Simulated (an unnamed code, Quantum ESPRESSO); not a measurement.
## GdAl (Pm-3m): phonons and their coupling to the electrons

Aim: phonons of metallic GdAl (Pm-3m) and how strongly they couple to the electrons.

Program: Quantum ESPRESSO 7.5. Level of theory: DFT PBEsol, scalar-relativistic, plane waves, PseudoDojo norm-conserving, 4f in core pseudopotentials. Results are calculated unless marked as measured.

## Step 1: Set-up

It takes space group Pm-3m (No. 221, cubic). Conventional cell: a = 3.628 Å, b = 3.628 Å, c = 3.628 Å, α = 90.00°, β = 90.00°, γ = 90.00°. Nearest to Gd lie 8 Al at 3.14 Å. Al has 8 Gd at 3.14 Å nearest. Farther neighbours are not listed.

Coordinates:

```cif
data_structure
_symmetry_space_group_name_H-M 'P 1'
_symmetry_Int_Tables_number 1
_cell_length_a 3.6280
_cell_length_b 3.6280
_cell_length_c 3.6280
_cell_angle_alpha 90.000
_cell_angle_beta 90.000
_cell_angle_gamma 90.000
_cell_volume 47.75
loop_
_atom_site_label
_atom_site_type_symbol
_atom_site_fract_x
_atom_site_fract_y
_atom_site_fract_z
_atom_site_occupancy
Gd1 Gd 0.00000 0.00000 0.00000 1
Al2 Al 0.50000 0.50000 0.50000 1
```

## Step 2: A first look

Before anything dear is run, a loose run with smearing shows whether this is a metal and how far the cell is from rest.

The input, probe.in:

```
&control
   calculation = 'scf'
   prefix = 'x'
   outdir = './tmp'
   pseudo_dir = './pseudo'
   tprnfor = .true.
   tstress = .true.
   verbosity = 'high'
/
&system
   ibrav = 1
   celldm(1) = 6.8558586
   nat = 2
   ntyp = 2
   ecutwfc = 44.0
   input_dft = 'pbesol'
   occupations = 'smearing'
   smearing = 'gaussian'
   degauss = 0.01
/
&electrons
   conv_thr = 1.0d-07
   mixing_beta = 0.7
   electron_maxstep = 100
/
ATOMIC_SPECIES
 Gd    157.2500  Gd.upf
 Al     26.9815  Al.upf
ATOMIC_POSITIONS crystal
 Gd     0.000000000   0.000000000   0.000000000
 Al     0.500000000   0.500000000   0.500000000
K_POINTS automatic
 6 6 6 0 0 0
```

Started as:

```bash
$ OMP_NUM_THREADS=1 mpirun -n 4 pw.x -nk 4 -in probe.in > probe.out
```

What it wrote:

```text
[banners, grids, parts of the stress and lines that vanish by symmetry left out]
Program PWSCF v.7.5
     IMPORTANT: XC functional enforced from input :
     Exchange-correlation= PBESOL
                           (   1   4  10   8   0   0   0)
[...]
kinetic-energy cutoff     =      44.0000  Ry
     charge density cutoff     =     176.0000  Ry
     scf convergence threshold =      1.0E-07
[...]
Exchange-correlation= PBESOL
                           (   1   4  10   8   0   0   0)
[...]
48 Sym. Ops., with inversion, found
[...]
(     0          1          0      )
                  (     0          0          1      )
[...]
(  0.0000000  1.0000000  0.0000000 )
                  (  0.0000000  0.0000000  1.0000000 )
[...]
(     0         -1          0      )
[...]
(  0.0000000 -1.0000000  0.0000000 )
[...]
(     0          0          1      )
                  (     1          0          0      )
[...]
( -1.0000000  0.0000000  0.0000000 )
                  (  0.0000000  1.0000000  0.0000000 )
[...]
number of k points=    20  Gaussian smearing, width (Ry)=  0.0100
[...]
End of self-consistent calculation
[...]
the Fermi energy is     9.7224 ev
!    total energy              =     -87.72510392 Ry
[...]
convergence has been achieved in   6 iterations
[...]
atom    1 type  1   force =     0.00000000    0.00000000    0.00000000
     atom    2 type  2   force =     0.00000000    0.00000000    0.00000000
[...]
Total force =     0.000000     Total SCF correction =     0.000000
[...]
total   stress  (Ry/bohr**3)                   (kbar)     P=      -24.28
[...]
XML data file, charge density, pseudopotentials, collected wavefunctions

   JOB DONE.
```

The job ended after 1.8 s (4 MPI ranks of Arm Neoverse V2, shared host; 7.1 s of CPU time).

This step gave:

```
volume per atom   : 23.88 Å³
pressure          : -2.428 GPa
gap on the k-mesh : 0 eV
```

No gap opens on this mesh, so smearing is kept; the start stands at -2.4 GPa.

## Step 3: Relaxing the cell and atoms

The harmonic expansion starts where the forces on the atoms vanish, and stress shifts the frequencies, so cell and atoms are relaxed with tight thresholds.

The input, relax.in:

```
&control
   calculation = 'vc-relax'
   prefix = 'x'
   outdir = './tmp'
   pseudo_dir = './pseudo'
   tprnfor = .true.
   tstress = .true.
   forc_conv_thr = 2.0d-05
   etot_conv_thr = 1.0d-07
   nstep = 40
/
&system
   ibrav = 1
   celldm(1) = 6.8558586
   nat = 2
   ntyp = 2
   ecutwfc = 44.0
   input_dft = 'pbesol'
   occupations = 'smearing'
   smearing = 'gaussian'
   degauss = 0.02
/
&electrons
   conv_thr = 1.0d-11
   mixing_beta = 0.7
   electron_maxstep = 100
/
&ions
/
&cell
   press_conv_thr = 0.1
/
ATOMIC_SPECIES
 Gd    157.2500  Gd.upf
 Al     26.9815  Al.upf
ATOMIC_POSITIONS crystal
 Gd     0.000000000   0.000000000   0.000000000
 Al     0.500000000   0.500000000   0.500000000
K_POINTS automatic
 8 8 8 0 0 0
```

Started as:

```bash
$ OMP_NUM_THREADS=1 mpirun -n 4 pw.x -nk 4 -in relax.in > relax.out
```

What it wrote:

```text
[banners, grids, parts of the stress and lines that vanish by symmetry left out]
[banner, memory and clock lines left out]
Program PWSCF v.7.5

[...]
Exchange-correlation= PBESOL
                           (   1   4  10   8   0   0   0)
[...]
kinetic-energy cutoff     =      44.0000  Ry
     charge density cutoff     =     176.0000  Ry
     scf convergence threshold =      1.0E-11
[...]
energy convergence thresh.=      1.0E-07
     force convergence thresh. =      2.0E-05
     press convergence thresh. =      1.0E-01
     Exchange-correlation= PBESOL
                           (   1   4  10   8   0   0   0)
[...]
48 Sym. Ops., with inversion, found
[...]
number of k points=    35  Gaussian smearing, width (Ry)=  0.0200
[...]
End of self-consistent calculation
[...]
the Fermi energy is     9.7009 ev
!    total energy              =     -87.72658990 Ry
[...]
convergence has been achieved in  10 iterations
[...]
atom    1 type  1   force =     0.00000000    0.00000000    0.00000000
     atom    2 type  2   force =     0.00000000    0.00000000    0.00000000
     Total force =     0.000000     Total SCF correction =     0.000000
[...]
total   stress  (Ry/bohr**3)                   (kbar)     P=      -23.57
[...]
number of bfgs steps    =   0
[...]
CELL_PARAMETERS (alat=  6.85585860)
[...]
ATOMIC_POSITIONS (crystal)
Gd               0.0000000000        0.0000000000        0.0000000000
Al               0.5000000000        0.5000000000        0.5000000000
[...]
New effective cutoffs (rho, wfc):  176.96   44.35
[...]
End of self-consistent calculation
[...]
the Fermi energy is     9.8409 ev
!    total energy              =     -87.72711313 Ry
[...]
convergence has been achieved in   9 iterations
[...]
atom    1 type  1   force =     0.00000000    0.00000000    0.00000000
     atom    2 type  2   force =     0.00000000    0.00000000    0.00000000
     Total force =     0.000000     Total SCF correction =     0.000000
[...]
total   stress  (Ry/bohr**3)                   (kbar)     P=      -16.27
[...]
number of bfgs steps    =   1
[...]
CELL_PARAMETERS (alat=  6.85585860)
[...]
ATOMIC_POSITIONS (crystal)
Gd               0.0000000000        0.0000000000        0.0000000000
Al               0.5000000000        0.5000000000        0.5000000000
[...]
New effective cutoffs (rho, wfc):  179.11   44.89
[...]
End of self-consistent calculation
[...]
the Fermi energy is    10.0544 ev
!    total energy              =     -87.72752330 Ry
[...]
convergence has been achieved in  11 iterations
[...]
atom    1 type  1   force =     0.00000000    0.00000000    0.00000000
     atom    2 type  2   force =     0.00000000    0.00000000    0.00000000
     Total force =     0.000000     Total SCF correction =     0.000000
[...]
total   stress  (Ry/bohr**3)                   (kbar)     P=       -4.63
[...]
number of bfgs steps    =   2
[...]
CELL_PARAMETERS (alat=  6.85585860)
[...]
ATOMIC_POSITIONS (crystal)
[...]
New effective cutoffs (rho, wfc):  179.97   45.10
[...]
End of self-consistent calculation
[...]
the Fermi energy is    10.1389 ev
!    total energy              =     -87.72755724 Ry
[...]
convergence has been achieved in   9 iterations
[...]
atom    1 type  1   force =     0.00000000    0.00000000    0.00000000
     atom    2 type  2   force =     0.00000000    0.00000000    0.00000000
     Total force =     0.000000     Total SCF correction =     0.000000
[...]
total   stress  (Ry/bohr**3)                   (kbar)     P=        0.16
[...]
number of bfgs steps    =   3
[...]
CELL_PARAMETERS (alat=  6.85585860)
[...]
ATOMIC_POSITIONS (crystal)
[...]
New effective cutoffs (rho, wfc):  179.94   45.09
[...]
End of self-consistent calculation
[...]
the Fermi energy is    10.1361 ev
!    total energy              =     -87.72755728 Ry
[...]
convergence has been achieved in   6 iterations
[...]
atom    1 type  1   force =     0.00000000    0.00000000    0.00000000
     atom    2 type  2   force =     0.00000000    0.00000000    0.00000000
     Total force =     0.000000     Total SCF correction =     0.000000
[...]
total   stress  (Ry/bohr**3)                   (kbar)     P=       -0.00
[...]
bfgs converged in   5 scf cycles and   4 bfgs steps
[...]
End of BFGS Geometry Optimization
     Final enthalpy           =     -87.7275572763 Ry
     File ./tmp/x.bfgs deleted, as requested
[...]
CELL_PARAMETERS (alat=  6.85585860)
[...]
ATOMIC_POSITIONS (crystal)
Gd               0.0000000000        0.0000000000        0.0000000000
Al               0.5000000000        0.5000000000        0.5000000000
[...]
Final scf calculation at the relaxed structure.
[...]
kinetic-energy cutoff     =      44.0000  Ry
     charge density cutoff     =     176.0000  Ry
     scf convergence threshold =      1.0E-13
[...]
press convergence thresh. =      1.0E-01
     Exchange-correlation= PBESOL
                           (   1   4  10   8   0   0   0)
[...]
48 Sym. Ops., with inversion, found
[...]
number of k points=    35  Gaussian smearing, width (Ry)=  0.0200
[...]
c_bands:  2 eigenvalues not converged
     c_bands:  2 eigenvalues not converged
     c_bands:  1 eigenvalues not converged
     c_bands:  1 eigenvalues not converged
     c_bands:  1 eigenvalues not converged
[...]
End of self-consistent calculation
[...]
the Fermi energy is    10.1361 ev
!    total energy              =     -87.72744942 Ry
[...]
convergence has been achieved in  13 iterations
[...]
atom    1 type  1   force =     0.00000000    0.00000000    0.00000000
     atom    2 type  2   force =     0.00000000    0.00000000    0.00000000
     Total force =     0.000000     Total SCF correction =     0.000000
[...]
total   stress  (Ry/bohr**3)                   (kbar)     P=       -0.64
[...]
XML data file, charge density, pseudopotentials, collected wavefunctions
```

Elapsed: 15 s, on 4 MPI ranks.

Relaxation path:

```
step  energy less that of the first step (eV)  largest force (eV/Å)  pressure (GPa)  volume (Å³)
   1                                   0.0000                0.0000           -2.36        47.75
   2                                  -0.0071                0.0000           -1.63        47.18
   3                                  -0.0127                0.0000           -0.46        46.33
   4                                  -0.0132                0.0000            0.02        46.00
   5                                  -0.0132                0.0000            0.00        46.01
   6                                  -0.0117                0.0000           -0.06        46.01
```

```
conventional cell, symmetrised  before  after  change
                         a (Å)   3.628  3.583  -1.2 %
                         b (Å)   3.628  3.583  -1.2 %
                         c (Å)   3.628  3.583  -1.2 %
              volume (Å³/atom)   23.88  23.01  -3.6 %
```

Final coordinates:

```xyz
2
Lattice="3.5834 0.0000 0.0000 0.0000 3.5834 0.0000 0.0000 0.0000 3.5834" Properties=species:S:1:pos:R:3 pbc="T T T"
Gd    0.0000    0.0000    0.0000
Al    1.7917    1.7917    1.7917
```

The last row of the table of steps is pw.x's closing run on a basis chosen anew for the final cell, so its energy can jump.

Numbers from this step:

- volume per atom: 23.01 Å³
- pressure: -0.064 GPa

The volume changes by -3.6 % from the cell with which this run began.

## Step 4: Ground state

Perturbation theory inherits every error of the wavefunctions, so the threshold is set near the limit of the arithmetic. Smearing stays on, as the first look found no gap above 0.3 eV.

The input, scf.in:

```
&control
   calculation = 'scf'
   prefix = 'x'
   outdir = './tmp'
   pseudo_dir = './pseudo'
   tprnfor = .true.
   tstress = .true.
/
&system
   ibrav = 1
   celldm(1) = 6.77163324
   nat = 2
   ntyp = 2
   ecutwfc = 44.0
   input_dft = 'pbesol'
   occupations = 'smearing'
   smearing = 'gaussian'
   degauss = 0.02
/
&electrons
   conv_thr = 1.0d-12
   mixing_beta = 0.7
   electron_maxstep = 100
/
ATOMIC_SPECIES
 Gd    157.2500  Gd.upf
 Al     26.9815  Al.upf
ATOMIC_POSITIONS crystal
 Gd     0.000000000   0.000000000   0.000000000
 Al     0.500000000   0.500000000   0.500000000
K_POINTS automatic
 8 8 8 0 0 0
```

Started as:

```bash
$ OMP_NUM_THREADS=1 mpirun -n 4 pw.x -nk 4 -in scf.in > scf.out
```

What it wrote:

```text
[banners, grids, parts of the stress and lines that vanish by symmetry left out]
[banner, memory and clock lines left out]
Program PWSCF v.7.5

[...]
Exchange-correlation= PBESOL
                           (   1   4  10   8   0   0   0)
[...]
kinetic-energy cutoff     =      44.0000  Ry
     charge density cutoff     =     176.0000  Ry
     scf convergence threshold =      1.0E-12
[...]
Exchange-correlation= PBESOL
                           (   1   4  10   8   0   0   0)
[...]
48 Sym. Ops., with inversion, found
[...]
number of k points=    35  Gaussian smearing, width (Ry)=  0.0200
[...]
End of self-consistent calculation
[...]
the Fermi energy is    10.1361 ev
!    total energy              =     -87.72744942 Ry
[...]
convergence has been achieved in  10 iterations
[...]
atom    1 type  1   force =     0.00000000    0.00000000    0.00000000
     atom    2 type  2   force =     0.00000000    0.00000000    0.00000000
     Total force =     0.000000     Total SCF correction =     0.000000
[...]
total   stress  (Ry/bohr**3)                   (kbar)     P=       -0.64
[...]
XML data file, charge density, pseudopotentials, collected wavefunctions
```

The job ended after 3.5 s (4 MPI ranks).

The cell stands at -0.064 GPa, close enough for phonons.

## Step 5: Levels on a dense mesh

The coupling is a sum over pairs of states at the Fermi level and needs a much denser mesh than the density does.

scf_fit.in, as its differences from scf.in of step 4:

```diff
@@ -18,5 +18,6 @@
    degauss = 0.02
+   la2F = .true.
 /
 &electrons
-   conv_thr = 1.0d-12
+   conv_thr = 1.0d-10
    mixing_beta = 0.7
@@ -31,2 +32,2 @@
 K_POINTS automatic
- 8 8 8 0 0 0
+ 16 16 16 0 0 0
```

Started as:

```bash
$ OMP_NUM_THREADS=1 mpirun -n 4 pw.x -nk 4 -in scf_fit.in > scf_fit.out
```

What it wrote:

```text
[banners, grids, parts of the stress and lines that vanish by symmetry left out]
[banner, memory and clock lines left out]
Program PWSCF v.7.5

[...]
Exchange-correlation= PBESOL
                           (   1   4  10   8   0   0   0)
[...]
kinetic-energy cutoff     =      44.0000  Ry
     charge density cutoff     =     176.0000  Ry
     scf convergence threshold =      1.0E-10
[...]
Exchange-correlation= PBESOL
                           (   1   4  10   8   0   0   0)
[...]
48 Sym. Ops., with inversion, found
[...]
number of k points=   165  Gaussian smearing, width (Ry)=  0.0200
[...]
End of self-consistent calculation
[...]
the Fermi energy is    10.1379 ev
!    total energy              =     -87.72730471 Ry
[...]
convergence has been achieved in   7 iterations
[...]
atom    1 type  1   force =     0.00000000    0.00000000    0.00000000
     atom    2 type  2   force =     0.00000000    0.00000000    0.00000000
     Total force =     0.000000     Total SCF correction =     0.000000
[...]
total   stress  (Ry/bohr**3)                   (kbar)     P=       -0.39
[...]
XML data file, charge density, pseudopotentials, collected wavefunctions
```

Wall time 9.6 s (4 MPI ranks); 38 s of CPU time.

Numbers from this step:

- pressure: -0.039 GPa

## Step 6: Self-consistent run for the response

The run on the dense mesh left its levels for the electron-phonon sums; ph.x needs the ground state on the coarse mesh, so pw.x runs once more in the same folder.

scf.in is that of step 4.

Started as:

```bash
$ OMP_NUM_THREADS=1 mpirun -n 4 pw.x -nk 4 -in scf.in > scf.out
```

What it wrote:

```text
[banners, grids, parts of the stress and lines that vanish by symmetry left out]
[banner, memory and clock lines left out]
Program PWSCF v.7.5

[...]
Exchange-correlation= PBESOL
                           (   1   4  10   8   0   0   0)
[...]
kinetic-energy cutoff     =      44.0000  Ry
     charge density cutoff     =     176.0000  Ry
     scf convergence threshold =      1.0E-12
[...]
Exchange-correlation= PBESOL
                           (   1   4  10   8   0   0   0)
[...]
48 Sym. Ops., with inversion, found
[...]
number of k points=    35  Gaussian smearing, width (Ry)=  0.0200
[...]
End of self-consistent calculation
[...]
the Fermi energy is    10.1361 ev
!    total energy              =     -87.72744942 Ry
[...]
convergence has been achieved in  10 iterations
[...]
atom    1 type  1   force =     0.00000000    0.00000000    0.00000000
     atom    2 type  2   force =     0.00000000    0.00000000    0.00000000
     Total force =     0.000000     Total SCF correction =     0.000000
[...]
total   stress  (Ry/bohr**3)                   (kbar)     P=       -0.64
[...]
XML data file, charge density, pseudopotentials, collected wavefunctions
```

It took 3.4 s on 4 MPI ranks.

This step gave:

* pressure: -0.064 GPa

[end of part 1 of 4]

[Host names and launcher messages were left out of these logs when they were recorded.]

[Logs are printed without paths, hosts, clocks, repeated set-up lines and the standing remarks that a program may print on its own settings, such as how far it seeks lower states.]

[Hosts, paths, dates, database ids (printed as entryN), source tags and the programs' standing remarks are cut or masked in the printed files.]
